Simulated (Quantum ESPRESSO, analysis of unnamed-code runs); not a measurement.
Some values are withheld and marked by numbers in brackets.

## Vibrations at Al_Zn in ZnO (P6_3mc) from displaced atoms (Quantum ESPRESSO)

The cell holds 72 atoms: 35 Zn, 36 O and 1 Al. Its edges and angles: a = 9.843 Å, b = 9.843 Å, c = 10.592 Å, α = 90.0°, β = 90.0°, γ = 120.0°. It derives from ZnO. Nearest the centre at fractional (0.444, 0.556, 0.001): Al34 at 0.00 Å, O35 at 1.81 Å, O48 at 1.81 Å, O40 at 1.81 Å, O16 at 1.82 Å, Zn41 at 3.25 Å, Zn33 at 3.25 Å, Zn13 at 3.26 Å. The cell carries charge +1.

- method: Quantum ESPRESSO plane-wave DFT, PBE, GBRV 1.5 PBE potentials; relaxation of all atoms of a defect supercell at fixed charge in a uniform background (and 2 further levels or steps)
- program: Quantum ESPRESSO 7.5 and analysis of the unnamed code runs 0.2.0
- settings of one run: cutoff 612.256 eV, 467 bands, valence Al: 3.0, O: 6.0, Zn: 20.0 e, potential kinds Al: us, O: us, Zn: us
- cost: 31 runs, 59 min in all on 4 MPI ranks of Intel Xeon 6975P-C (Granite Rapids), shared host (the runs of this entry)
- notes: The cell carries charge +1 in a uniform background. Limits: harmonic modes at zero temperature, one cell at the zone centre, and PBE’s own bond lengths, which move frequencies by a few per cent; hydrogen in a bridge or a short hydrogen bond is strongly anharmonic, and modes on the outer displaced atoms depend on the cut.
- atoms displaced: 5
- highest modes: [1]
- highest mode lies on: Al34 and 4 O, share 1.00

Q: Give the missing entries.

[1] highest modes (AlZn35O36 (Al_Zn)): 635 (3 modes), 612, 435 (2 modes), 433 cm⁻¹. The highest mode lies at 635 cm⁻¹, with a share of 1.00 on Al34 and 4 O.

[Hosts, paths, dates, database ids (printed as entryN), source tags and the programs' standing remarks are cut or masked in the printed files.]
